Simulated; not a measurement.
# PbO (model cell, started as wurtzite): a soft mode frozen in

Which phase does PbO (model cell, started as wurtzite) fall into along its unstable mode, and how much energy does it gain?

Calculated with an electronic-structure code; DFT PBEsol, scalar-relativistic, plane waves, PAW.

Most raw output is cut from this account.

The structure was built from a prototype and need not be the compound's stable phase.

## Step 1: Starting point

The structure is hexagonal, space group P6_3mc (No. 186). Conventional cell: a = 4.171 Å, b = 4.171 Å, c = 5.598 Å, α = 90.00°, β = 90.00°, γ = 120.00°. Pb has 4 O at 2.34 to 2.45 Å nearest. Nearest to O lie 4 Pb at 2.34 to 2.45 Å. Farther neighbours and most contacts between anions are not listed.

Coordinates:

```cif
data_structure
_symmetry_space_group_name_H-M 'P 1'
_symmetry_Int_Tables_number 1
_cell_length_a 4.1706
_cell_length_b 4.1706
_cell_length_c 5.5977
_cell_angle_alpha 90.000
_cell_angle_beta 90.000
_cell_angle_gamma 120.000
_cell_volume 84.32
loop_
_atom_site_label
_atom_site_type_symbol
_atom_site_fract_x
_atom_site_fract_y
_atom_site_fract_z
_atom_site_occupancy
Pb1 Pb 0.33333 0.66667 0.97887 1
Pb2 Pb 0.66667 0.33333 0.47887 1
O3 O 0.33333 0.66667 0.39613 1
O4 O 0.66667 0.33333 0.89613 1
```

## Step 2: Phonons on a q mesh

The cell comes from relaxations at this level that are not shown. Stability and thermal properties need the whole zone. Linear response on a 3×3×2 q mesh gives force constants as far as a supercell of that size would, and the tensors from the zone-centre run are typed in so that the long-range dipole term is interpolated apart.

Contents of input.yaml:

```yaml
crystal:
  lattice:
    - [4.1705766839, -3.0283e-06, 0.0]
    - [-2.0852857194, 3.6118268708, 0.0]
    - [0.0, 0.0, 5.5976650286]
  atoms:
    - { symbol: Pb, position: [0.3333333333, 0.6666666667, -0.0211299545] }
    - { symbol: Pb, position: [0.6666666667, 0.3333333333, 0.4788700455] }
    - { symbol: O, position: [0.3333333333, 0.6666666667, 0.3961299545] }
    - { symbol: O, position: [0.6666666667, 0.3333333333, 0.8961299545] }
kpoints:
  mp_grid: { grid: [9, 9, 4] }
hamiltonian:
  xc: pbesol
scf:
  occupations: { method: fixed }
output:
  eigenvalues: true
phonons:
  method: dfpt
  qmesh: [3, 3, 2]
  temperatures: { t_max: 1000, t_step: 50 }
  qpath:
    path:
      - [[0.0, 0.0, 0.0], [0.5, 0.0, 0.0], [0.33333333, 0.33333333, 0.0], [0.0, 0.0, 0.0], [0.0, 0.0, 0.5], [0.5, 0.0, 0.5], [0.33333333, 0.33333333, 0.5], [0.0, 0.0, 0.5]]
      - [[0.5, 0.0, 0.5], [0.5, 0.0, 0.0]]
      - [[0.33333333, 0.33333333, 0.5], [0.33333333, 0.33333333, 0.0]]
    npoints: 10
  non_analytic_term:
    high_frequency_dielectric_tensor: [[7.3876, 0.0, 0.0], [0.0, 7.3876, 0.0], [0.0, 0.0, 7.7357]]
    born_effective_charges:
      - { species: Pb, tensor: [[2.3726, 0.0, 0.0], [0.0, 2.3726, 0.0], [0.0, 0.0, 2.9846]] }
      - { species: Pb, tensor: [[2.3726, 0.0, 0.0], [0.0, 2.3726, 0.0], [0.0, 0.0, 2.9846]] }
      - { species: O, tensor: [[-2.3726, 0.0, 0.0], [0.0, -2.3726, 0.0], [0.0, 0.0, -2.9846]] }
      - { species: O, tensor: [[-2.3726, 0.0, 0.0], [0.0, -2.3726, 0.0], [0.0, 0.0, -2.9846]] }
    source: "zone-centre run at this cell"
```

Command:

```
$ dft run input.yaml --threads 4 --pin off --max-ram 7168MiB --backend cpu --events-out ev --progress --plain --runs-dir out
```

Run time: 8.5 min. Hardware: 4 threads of Arm Neoverse V1, shared host; peak memory 1.8 GiB.

Numbers from this step:

| Property | Result |
| --- | --- |
| gap on the k-mesh | 1.798 eV |
| volume per atom | 21.08 Å³ |
| sum-rule residual before enforcement | 5.09e-5 eV/Å² |
| lowest frequency on the path | -159.6 cm⁻¹ |
| point group | 6mm |
| highest frequency on the path or at a solved wavevector | 386.9 cm⁻¹ |
| highest optical mode at the zone centre (no LO-TO term) | 263.1 cm⁻¹ |
| lowest optical zone-centre mode | 55.42 cm⁻¹ |
| lowest mode on the q mesh (acoustic modes at Γ apart) | -159.6 cm⁻¹ |

Frequencies (cm⁻¹) solved at each irreducible wavevector; negative means imaginary. Frequencies by wavevector, by row:

```tsv
q in reciprocal lattice units	star	mode 1	mode 2	mode 3	mode 4	mode 10	mode 11	mode 12
0 0 0	1	0	0	0	55.4	250.9	263.1	263.1
0 0 -0.5	1	38.5	38.5	38.5	38.5	240.6	356.3	356.3
0 0.3333 0	6	-50.3	35.2	35.9	50.7	236.3	303.9	326.6
0 0.3333 -0.5	6	25.3	25.3	45.4	45.4	231.8	359.1	359.1
0.3333 0.3333 0	2	-159.6	12.1	59.8	59.8	195.1	320.7	320.7
0.3333 0.3333 -0.5	2	-86.7	-86.7	45.1	45.1	249.1	357.6	357.6
```

Interpolated from a 3×3×2 q mesh, with the LO-TO term (at Γ the limit along the path; where Γ stands inside the path, tables give the limit on arrival). Phonon branches along the path, in cm⁻¹:

```tsv
point	branch 1	branch 2	branch 3	branch 4	branch 9	branch 10	branch 11	branch 12
Γ	0	0	0	55	243	251	263	359
halfway	-30	32	43	57	230	241	291	336
M	-85	-29	21	54	175	228	315	319
halfway	-133	18	54	56	158	221	318	320
K	-160	12	60	60	195	195	321	321
halfway	-29	-27	37	74	218	240	298	331
Γ	0	0	0	55	243	251	263	359
halfway	21	21	37	51	257	257	294	384
A	38	38	38	38	241	241	356	356
halfway	31	31	40	40	234	234	358	358
L	-12	-12	52	52	231	231	360	360
halfway	-55	-55	49	49	241	241	359	359
H	-87	-87	45	45	249	249	358	358
halfway	26	26	42	42	236	236	358	358
A	38	38	38	38	241	241	356	356
jump to L	-12	-12	52	52	231	231	360	360
halfway	-63	23	51	58	175	246	335	337
M	-85	-29	21	54	175	228	315	319
jump to H	-87	-87	45	45	249	249	358	358
halfway	-140	-29	53	53	229	229	336	336
K	-160	12	60	60	195	195	321	321
```

Symmetry leaves 6 wavevectors to solve. The lowest mode among them, the acoustic zeros apart, lies at q = (0.333, 0.333, 0) and is imaginary, 159.6i cm⁻¹, so the energy falls along it.

## Step 3: The mode frozen in, largest atomic shift 0 Å

The mode followed lies at q = (0.333, 0.333, 0) with frequency 159.6i cm⁻¹, the softest among the wavevectors solved. At small amplitude the distorted cell has space group no. 185 by a symmetry search on the positions. The undistorted cell that holds it gives the zero of energy on the same k mesh.

System of this step: PbO (model cell, started as wurtzite). It takes space group P6_3mc (No. 186, hexagonal). The conventional cell has a = 4.171 Å, b = 4.171 Å, c = 5.598 Å, α = 90.00°, β = 90.00°, γ = 120.00°. Nearest to Pb lie 4 O at 2.34 to 2.45 Å. O has 4 Pb at 2.34 to 2.45 Å nearest. Farther neighbours and most contacts between anions are not listed.

Contents of input.yaml:

```yaml
crystal:
  lattice:
    - [0.0, 0.0, 5.5976650286]
    - [6.2558676484, 3.6118208142, 0.0]
    - [5.2451e-06, 7.2236507133, 0.0]
  atoms:
    - { symbol: Pb, position: [0.9788700455, 1.0, 0.3333333333] }
    - { symbol: Pb, position: [0.9788700455, 0.3333333333, 0.6666666667] }
    - { symbol: Pb, position: [0.9788700455, 0.6666666667, 0.0] }
    - { symbol: Pb, position: [0.4788700455, 0.3333333333, 0.0] }
    - { symbol: Pb, position: [0.4788700455, 0.6666666667, 0.3333333333] }
    - { symbol: Pb, position: [0.4788700455, 1.0, 0.6666666667] }
    - { symbol: O, position: [0.3961299545, 1.0, 0.3333333333] }
    - { symbol: O, position: [0.3961299545, 0.3333333333, 0.6666666667] }
    - { symbol: O, position: [0.3961299545, 0.6666666667, 0.0] }
    - { symbol: O, position: [0.8961299545, 0.3333333333, 0.0] }
    - { symbol: O, position: [0.8961299545, 0.6666666667, 0.3333333333] }
    - { symbol: O, position: [0.8961299545, 1.0, 0.6666666667] }
kpoints:
  mp_grid: { grid: [4, 6, 6] }
hamiltonian:
  xc: pbesol
scf:
  occupations: { method: gaussian, width: 0.02 }
output:
  forces: true
  stress: true
  eigenvalues: true
```

It took 9 s on 4 threads; peak memory 0.79 GiB; 34 s of CPU time.

This step gave:

```yaml
pressure: 0.004035 GPa
gap_on_the_k_mesh: 1.785 eV
energy_from_the_undistorted_cell: 0 meV/atom
```

At this level the gap is 1.79 eV on the k-mesh of the self-consistent run, which can miss the band edges.

## Step 4: The mode frozen in, largest atomic shift 0.22 Å

The atoms are moved along the unstable eigenvector, the largest shift by 0.22 Å, with the cell fixed.

Contents of input.yaml:

```yaml
crystal:
  lattice:
    - [0.0, 0.0, 5.5976650286]
    - [6.2558676484, 3.6118208142, 0.0]
    - [5.2451e-06, 7.2236507133, 0.0]
  atoms:
    - { symbol: Pb, position: [0.9788700486, 1.0002777537, 0.3333332863] }
    - { symbol: Pb, position: [0.9788700486, 0.3333333736, 0.6663889164] }
    - { symbol: Pb, position: [0.9788700394, 0.6663888727, 0.0002777872] }
    - { symbol: Pb, position: [0.4788700486, 0.3333333065, 0.0002777436] }
    - { symbol: Pb, position: [0.4788700486, 0.6663889164, 0.3333333736] }
    - { symbol: Pb, position: [0.4788700394, 1.0002777973, 0.6663888828] }
    - { symbol: O, position: [0.3961300748, 0.9695444257, 0.3333343785] }
    - { symbol: O, position: [0.3961300748, 0.3333330247, 0.6971218727] }
    - { symbol: O, position: [0.3961297139, 0.6971225496, -0.0304551464] }
    - { symbol: O, position: [0.8961300748, 0.3333321689, -0.0304544695] }
    - { symbol: O, position: [0.8961300748, 0.6971218727, 0.3333330247] }
    - { symbol: O, position: [0.8961297139, 0.9695437489, 0.6971214447] }
kpoints:
  mp_grid: { grid: [4, 6, 6] }
hamiltonian:
  xc: pbesol
scf:
  occupations: { method: gaussian, width: 0.02 }
output:
  forces: true
  stress: true
  eigenvalues: true
```

Wall time 9.1 s (4 threads); peak memory 0.79 GiB.

Numbers from this step:

```yaml
pressure: 0.5063 GPa
gap_on_the_k_mesh: 1.936 eV
energy_from_the_undistorted_cell: -7.853 meV/atom
```

The energy, extrapolated to zero smearing, is -7.85 meV/atom against the undistorted cell.

The run ends at a pressure of 0.51 GPa, with forces up to 0.47 eV/Å.

## Step 5: Energy along the mode, all amplitudes (two of the runs are shown above)

An imaginary frequency means negative curvature, so the energy should fall and then rise again as anharmonic terms take over.

Numbers from this step:

```yaml
depth_at_the_lowest_point_sampled: 7.853 meV/atom
largest_atomic_shift_at_that_point: 0.22 Å
```

The energy from the parent by largest shift of an atom, one sign:

```tsv
largest shift of an atom, one sign (Å)	energy from the parent (meV/atom)
0.000	0
0.040	-0.575
0.080	-2.13
0.140	-5.41
0.220	-7.85
0.320	4.02
```

Displacement at unit largest shift by atom:

```tsv
atom	x (Å)	y (Å)	z (Å)	size
Pb1	0.01	0.01	0.00	0.01
Pb2	0.00	-0.01	0.00	0.01
Pb3	-0.01	0.01	0.00	0.01
Pb4	0.00	0.01	0.00	0.01
Pb5	-0.01	-0.01	0.00	0.01
Pb6	0.01	-0.01	0.00	0.01
O7	-0.87	-0.50	0.00	1.00
O8	0.00	1.00	0.00	1.00
O9	0.87	-0.50	0.00	1.00
O10	0.00	-1.00	0.00	1.00
O11	0.87	0.50	0.00	1.00
O12	-0.87	0.50	0.00	1.00
```

The lowest of the steps tried is at 0.22 Å, 7.85 meV/atom below the parent; the bottom of the well need not coincide with a step.

## Step 6: Relaxation from the frozen mode

Starting from the lowest point found, all atoms and the cell are let go, so that strain and other modes of the same symmetry can join in.

Changes to input.yaml since step 4:

```diff
@@ -23,3 +23,3 @@
 scf:
-  occupations: { method: gaussian, width: 0.02 }
+  occupations: { method: fixed }
 output:
@@ -28 +28,6 @@
   eigenvalues: true
+relax:
+  adjacent_minimum: "off"
+  f_tol: 0.002
+  max_steps: 120
+  cell: { stress_tol: 0.03 }
```

Elapsed: 1.9 min, on 4 threads; peak memory 0.86 GiB.

Step by step:

```tsv
step	energy less that of the first step (eV)	largest force component (eV/Å)	pressure (GPa)	volume (Å³)
1	0.0000	0.4569	0.51	252.96
2	-0.0068	0.7361	-2.34	249.78
3	-0.1449	0.1410	-0.07	249.23
4	-0.1768	0.0440	-0.48	251.78
5	-0.1884	0.0289	0.17	248.51
6	-0.1888	0.0098	-0.04	249.61
7	-0.1892	0.0008	0.00	249.52
8*	-0.1827	0.0008	-0.04	249.52
9	-0.1831	0.0004	0.00	249.33
10*	-0.1827	0.0004	0.00	249.33
```

Relaxation steps marked * repeat the geometry before them on a plane-wave basis chosen anew for their cell, so energy and pressure can jump there.

The run keeps the 12 symmetry operations that it works with, so distortions that break them were not tested.

```tsv
cell as run	before	after	change
a (Å)	5.598	5.570	-0.5 %
b (Å)	7.224	7.189	-0.5 %
c (Å)	7.224	7.189	-0.5 %
volume (Å³/atom)	21.08	20.78	-1.4 %
```

The atoms that moved most (Å, as changes of fractional coordinates times the final cell):

```tsv
atom	dx	dy	dz	length
O7	-0.132	-0.076	-0.044	0.158
O10	0.000	-0.152	-0.044	0.158
O8	0.000	0.152	-0.044	0.158
O11	0.132	0.076	-0.044	0.158
O12	-0.132	0.076	-0.044	0.158
O9	0.132	-0.076	-0.044	0.158
Pb5	-0.099	-0.057	0.044	0.122
Pb3	-0.099	0.057	0.044	0.122
```

The relaxed structure:

```
Pb O
1.0
     0.00000    0.00000    5.56998
     6.22629    3.59474    0.00000
     0.00001    7.18950    0.00000
Pb O
6 6
Direct
  0.98668 0.01613 0.33333
  0.98668 0.33333 0.65054
  0.98668 0.65054 0.01613
  0.48668 0.33333 0.01613
  0.48668 0.65054 0.33333
  0.48668 0.01613 0.65054
  0.38832 0.94837 0.33333
  0.38832 0.33333 0.71830
  0.38832 0.71830 0.94837
  0.88832 0.33333 0.94837
  0.88832 0.71830 0.33333
  0.88832 0.94837 0.71830
```

Numbers from this step:

```
pressure          : -0.002457 GPa
gap on the k-mesh : 1.970 eV
volume per atom   : 20.78 Å³
```

The distorted start has space group P6_3cm; the relaxation ends in P6_3cm.

## Step 7: Results

```
unstable mode of the parent                                                      : q = (0.333, 0.333, 0), 160i cm⁻¹
depth at the lowest point sampled                                                : 7.85 meV/atom
largest atomic shift at that point                                               : 0.22 Å
space group reached (within 0.01 Å)                                              : P6_3cm
energy gained over the parent (first relaxation, on the mesh of the frozen mode) : 23.1 meV/atom
volume per atom, phase reached                                                   : 20.8 Å³
gap on the k-mesh, phase reached                                                 : 1.97 eV
```

**Reading.** Along this mode the structure falls into P6_3cm, 23.1 meV/atom below the parent. At the parent's cell the well is 7.853 meV/atom deep on the steps tried, with its lowest point at a shift of 0.22 Å. Relaxing atoms and cell changes the gain by +15.22 meV/atom against the lowest step (energies at zero smearing). Most of the total comes from this relaxation. The modes of the phase reached were not computed on this path. Each path keeps the symmetry of its pattern, so a lower phase may lie along a pattern not tried. The program warns that the interpolation holds no quadrupole term, so branches close to Γ can be off in this crystal. Spin-orbit coupling is left out, which can matter for the heavy elements here. The starting cell was built on a prototype and not taken from a measurement, so the phase need not exist.

[Logs are printed without paths, hosts, clocks, repeated set-up lines and the standing remarks that a program may print on its own settings, such as how far it seeks lower states.]

[Hosts, paths, dates, database ids (printed as entryN), source tags and the programs' standing remarks are cut or masked in the printed files.]
